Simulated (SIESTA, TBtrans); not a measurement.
# Transport through 17 atomic layers of AlAs(001), As-terminated, between Pd(100) leads (relaxed at zero bias, lead layers held), part 2 of 2

A study of how the conductance of 17 atomic layers of AlAs(001), As-terminated, between Pd(100) leads (relaxed at zero bias, lead layers held) changes with the level of theory. The current runs along the third cell vector; the first and last atoms are layers of the leads.

SIESTA 5.4.2 and TBtrans 5.4.2; PBE, numerical atomic orbitals (DZP), PseudoDojo norm-conserving files converted to PSML; other levels are named step by step (the session's first sound run).

So far, transmission at the Fermi level: step 5 (T(E) at 0 V, case PBE, DZP, periodic) 1.9e-4. Also open channels of the lead: step 5 3.16.

In doubt: a PseudoDojo file used here is known to give poor structures and forces (steps 6, 7), which bears on pressures, cells, forces and phonons.

## Step 6: Self-consistent junction, 0 V, case basis SZP

This step: PBE, numerical atomic orbitals (SZP), PseudoDojo norm-conserving files converted to PSML; periodic run of the junction (SIESTA 5.4.2).

Changed here: basis SZP. A smaller basis is cheaper as a rule and a larger one more complete; the conductance shows what that is worth. The electrode was run again at this level first.

Contents of DEV.fdf:

```
SystemLabel DEV
NumberOfAtoms 43
NumberOfSpecies 3
%block ChemicalSpeciesLabel
  1 46 Pd
  2 33 As
  3 13 Al
%endblock ChemicalSpeciesLabel
LatticeConstant 1.0 Ang
%block LatticeVectors
  3.940000 0.000000 0.000000
  0.000000 3.940000 0.000000
  0.000000 0.000000 50.703540
%endblock LatticeVectors
AtomicCoordinatesFormat Ang
%block AtomicCoordinatesAndAtomicSpecies
  0.000000 0.000000 0.985000 1
  1.970000 1.970000 0.985000 1
  1.970000 0.000000 2.955000 1
  0.000000 1.970000 2.955000 1
  0.000000 0.000000 4.925000 1
  1.970000 1.970000 4.925000 1
  1.970000 0.000000 6.895000 1
  0.000000 1.970000 6.895000 1
  -0.000000 0.000000 8.901525 1
  1.970000 1.970000 8.850460 1
  1.970000 0.000000 10.825583 1
  0.000000 1.970000 10.945182 1
  0.000000 -0.000000 12.523754 2
  1.970000 0.000000 14.072051 3
  1.970000 1.970000 15.549133 2
  0.000000 1.970000 17.027295 3
  0.000000 -0.000000 18.494562 2
  1.970000 0.000000 19.963178 3
  1.970000 1.970000 21.429017 2
  0.000000 1.970000 22.897408 3
  -0.000000 0.000000 24.364444 2
  1.970000 0.000000 25.833055 3
  1.970000 1.970000 27.299916 2
  0.000000 1.970000 28.767315 3
  -0.000000 0.000000 30.234420 2
  1.970000 0.000000 31.703320 3
  1.970000 1.970000 33.180461 2
  -0.000000 1.970000 34.659937 3
  0.000000 0.000000 36.206418 2
  1.970000 0.000000 37.788607 1
  -0.000000 1.970000 37.907641 1
  -0.000000 0.000000 39.833647 1
  1.970000 1.970000 39.883076 1
  1.970000 -0.000000 41.845322 1
  -0.000000 1.970000 41.832724 1
  0.000000 0.000000 43.808540 1
  1.970000 1.970000 43.808540 1
  1.970000 0.000000 45.778540 1
  0.000000 1.970000 45.778540 1
  0.000000 0.000000 47.748540 1
  1.970000 1.970000 47.748540 1
  1.970000 0.000000 49.718540 1
  0.000000 1.970000 49.718540 1
%endblock AtomicCoordinatesAndAtomicSpecies
XC.Functional GGA
XC.Authors PBE
PAO.BasisSize SZP
PAO.EnergyShift 0.01 Ry
PAO.SplitNorm 0.15
Mesh.Cutoff 300 Ry
ElectronicTemperature 300 K
Spin non-polarized
MaxSCFIterations 200
SCF.MustConverge true
SCF.DM.Tolerance 0.0001
SCF.H.Tolerance 0.001 eV
SCF.Mixer.Method Pulay
SCF.Mixer.Weight 0.05
SCF.Mixer.History 10
WriteMullikenPop 1
%block kgrid.MonkhorstPack
  8 0 0 0.0
  0 8 0 0.0
  0 0 2 0.0
%endblock kgrid.MonkhorstPack
%block TS.Elecs
  Left
  Right
%endblock TS.Elecs
%block TS.Elec.Left
  HS ELEC.TSHS
  DM-init bulk
  chemical-potential Left
  semi-inf-direction -A3
  electrode-position 1
  bulk true
  Eta 0.0001 eV
  Out-of-core true
  tbt.Out-of-core false
%endblock TS.Elec.Left
%block TS.Elec.Right
  HS ELEC.TSHS
  DM-init bulk
  chemical-potential Right
  semi-inf-direction +A3
  electrode-position end -1
  bulk true
  Eta 0.0001 eV
  Out-of-core true
  tbt.Out-of-core false
%endblock TS.Elec.Right
%block TS.ChemPots
  Left
  Right
%endblock TS.ChemPots
%block TS.ChemPot.Left
  mu V/2
  contour.eq
    begin
      C-Left
      T-Left
    end
%endblock TS.ChemPot.Left
%block TS.Contour.C-Left
  part circle
  from -110.0 eV + V/2 to -10 kT + V/2
  points 40
  method g-legendre
%endblock TS.Contour.C-Left
%block TS.Contour.T-Left
  part tail
  from prev to inf
  points 10
  method g-fermi
%endblock TS.Contour.T-Left
%block TS.ChemPot.Right
  mu -V/2
  contour.eq
    begin
      C-Right
      T-Right
    end
%endblock TS.ChemPot.Right
%block TS.Contour.C-Right
  part circle
  from -110.0 eV - V/2 to -10 kT - V/2
  points 40
  method g-legendre
%endblock TS.Contour.C-Right
%block TS.Contour.T-Right
  part tail
  from prev to inf
  points 10
  method g-fermi
%endblock TS.Contour.T-Right
TS.Elecs.Neglect.Principal true
TS.Contours.Eq.Pole 2.5 eV
%block TS.Contours.nEq
  neq
%endblock TS.Contours.nEq
%block TS.Contour.nEq.neq
  part line
  from -|V|/2 - 5 kT to |V|/2 + 5 kT
  delta 0.02 eV
  method mid-rule
%endblock TS.Contour.nEq.neq
Diag.ParallelOverK true
SaveElectrostaticPotential true
DM.UseSaveDM true
SolutionMethod diagon
TS.HS.Save true
```

Run with:

```console
> OMP_NUM_THREADS=1 mpirun -n 4 siesta DEV.fdf > szp.scf0.out
```

Elapsed: 7.2 min, on 4 MPI ranks of Arm Neoverse V2, shared host; peak memory 1.6 GiB.

Numbers from this step:

| Quantity | Value |
| --- | --- |
| free energy | -122294.5414 eV |
| Fermi energy | -4.954 eV |
| orbitals | 536 |
| lead step | 0.01661 eV |

Counted from each run's Fermi level, the end layer's on-site energies lie 0.017 eV from those of the bulk electrode, a small step on average. The largest force on an atom between the electrode layers is 0.49 eV/Å.

## Step 7: Transmission at zero bias, case basis SZP

This step: PBE, numerical atomic orbitals (SZP), PseudoDojo norm-conserving files converted to PSML; Hamiltonian of the periodic cell between leads' self-energies (TBtrans 5.4.2).

Contents of TBT.fdf:

```
TS.Voltage 0 eV
TBT.HS DEV.TSHS
%block TBT.k
  14 0 0 0.0
  0 14 0 0.0
  0 0 1 0.0
%endblock TBT.k
%block TBT.Contour.line
  from -1.02 eV to 1.02 eV
  delta 0.04 eV
  method mid-rule
%endblock TBT.Contour.line
TBT.T.Bulk true
TBT.DOS.Gf true
TBT.T.Eig 0
TBT.Elecs.Eta 0.0001 eV
%include DEV.fdf
```

Run with:

```console
> OMP_NUM_THREADS=1 mpirun -n 4 tbtrans TBT.fdf > szp.tbt0.out
```

Run time: 2.3 min. Hardware: 4 MPI ranks; peak memory 0.22 GiB.

This step gave:

| Item | Value |
| --- | --- |
| transmission at the Fermi level | 2.09e-4 |
| open channels of the lead | 3.078 |
| conductance | 2.11e-4 G₀ |
| conductance per area | 1.06e11 S/m² |

One spin. The transmission by energy, zero at the Fermi level:

```csv
energy (eV),transmission
-1.000,0.0187
-0.960,0.00273
-0.880,9.7e-4
-0.840,7.3e-4
-0.800,5.9e-4
-0.720,4.0e-4
-0.680,3.3e-4
-0.640,2.8e-4
-0.560,2.2e-4
-0.520,2.1e-4
-0.440,1.7e-4
-0.400,1.8e-4
-0.360,1.7e-4
-0.280,1.9e-4
-0.240,1.8e-4
-0.200,2.7e-4
-0.120,2.1e-4
-0.080,2.4e-4
-0.040,1.9e-4
0.000,2.1e-4
0.040,2.3e-4
0.080,2.1e-4
0.120,2.3e-4
0.200,8.3e-5
0.240,8.0e-5
0.280,8.8e-5
0.360,9.1e-5
0.400,9.3e-5
0.440,1.1e-4
0.520,1.5e-4
0.560,1.6e-4
0.640,1.5e-4
0.680,1.6e-4
0.720,2.6e-4
0.800,0.00147
0.840,0.0229
0.880,0.0101
0.960,0.0203
1.000,0.0167
```

The conductance is 2.1e-4 G0, 12 % over that of the case PBE, DZP, periodic. Per area that is a resistance of 9.48 Ω µm².

## Step 8: Levels compared

This step: transmission of one junction over levels of basis, functional and code, with cost (SIESTA post-processed).

The levels are set side by side. They share one geometry, unless a row names other leads, so they differ by the settings that each row names.

Times from shared hosts. Ladder, by row:

| level | program | T at E_F, sum over listed spins | conductance (G0) | r.m.s. of T(E) from the first row | core-minutes, all zero-bias steps |
| --- | --- | --- | --- | --- | --- |
| PBE, DZP, periodic | TBtrans | 1.89e-4 | 1.89e-4 | 0 | 116.5 |
| basis SZP | TBtrans | 2.09e-4 | 2.11e-4 | 0.003663 | 39.09 |

1e-10 stands for smaller values and for energies where a level's lead has no channel. The transmission by energy, zero at the Fermi level:

| energy (eV) | PBE, DZP, periodic | basis SZP |
| --- | --- | --- |
| -1.000 | 0.00938 | 0.0187 |
| -0.920 | 0.00129 | 0.00143 |
| -0.880 | 9.0e-4 | 9.7e-4 |
| -0.800 | 5.5e-4 | 5.9e-4 |
| -0.720 | 3.6e-4 | 4.0e-4 |
| -0.640 | 2.7e-4 | 2.8e-4 |
| -0.600 | 2.3e-4 | 2.6e-4 |
| -0.520 | 2.0e-4 | 2.1e-4 |
| -0.440 | 1.6e-4 | 1.7e-4 |
| -0.360 | 1.6e-4 | 1.7e-4 |
| -0.320 | 1.8e-4 | 2.0e-4 |
| -0.240 | 1.6e-4 | 1.8e-4 |
| -0.160 | 2.2e-4 | 1.9e-4 |
| -0.120 | 2.1e-4 | 2.1e-4 |
| -0.040 | 1.7e-4 | 1.9e-4 |
| 0.000 | 1.9e-4 | 2.1e-4 |
| 0.040 | 2.0e-4 | 2.3e-4 |
| 0.120 | 1.9e-4 | 2.3e-4 |
| 0.160 | 4.4e-4 | 1.5e-4 |
| 0.240 | 9.5e-5 | 8.0e-5 |
| 0.320 | 1.1e-4 | 9.3e-5 |
| 0.360 | 1.1e-4 | 9.1e-5 |
| 0.440 | 1.9e-4 | 1.1e-4 |
| 0.520 | 2.3e-4 | 1.5e-4 |
| 0.600 | 4.8e-4 | 1.5e-4 |
| 0.640 | 8.5e-4 | 1.5e-4 |
| 0.720 | 0.00667 | 2.6e-4 |
| 0.800 | 0.0172 | 0.00147 |
| 0.880 | 0.0202 | 0.0101 |
| 0.920 | 0.0177 | 0.0190 |
| 1.000 | 0.0291 | 0.0167 |

## Step 9: Outcome

| Item | Value |
| --- | --- |
| conductance, PBE, DZP, periodic | 1.9e-4 G₀ |
| conductance, basis SZP | 2.1e-4 G₀ |
| largest force component left on a free atom in the relaxation shown, at its settings | 0.0763 eV/Å |

The conductance is 1.9e-4 G0 by PBE, DZP, periodic and spans 1.9e-4 (PBE, DZP, periodic) to 2.1e-4 G0 (basis SZP) over the 2 levels of the ladder counted here; side tests aren't counted. So the choice hardly matters here. In the case PBE, DZP, periodic the junction passes 0.0059 % of what the lead's channels allow, which is tunnelling. Among rungs that give a conductance the cost spans 39 to 116 core-minutes on shared hosts, where costs within about 30 % count as alike and the number of cycles enters too; no other level comes within 10 % of the conductance by PBE, DZP, periodic. In the case basis SZP T(E) doesn't run one way near the Fermi level; it lies from 1.9e-4 to 2.4e-4 within 0.08 eV. The transverse mesh and the energy step were not refined, so the conductance is not shown to be converged. The barrier is strained to the lead's lattice, with one termination and registry; semilocal functionals give it too small a gap. Of the session's 8 records, 1 is not shown: repeated electrode runs and relaxations, cycles of the same form as earlier ones, some side tests of settings, or summaries that rest on unsound runs.

[Logs are printed without paths, hosts, clocks, repeated set-up lines and the standing remarks that a program may print on its own settings, such as how far it seeks lower states.]

[Hosts, paths, dates, database ids (printed as entryN), source tags and the programs' standing remarks are cut or masked in the printed files.]
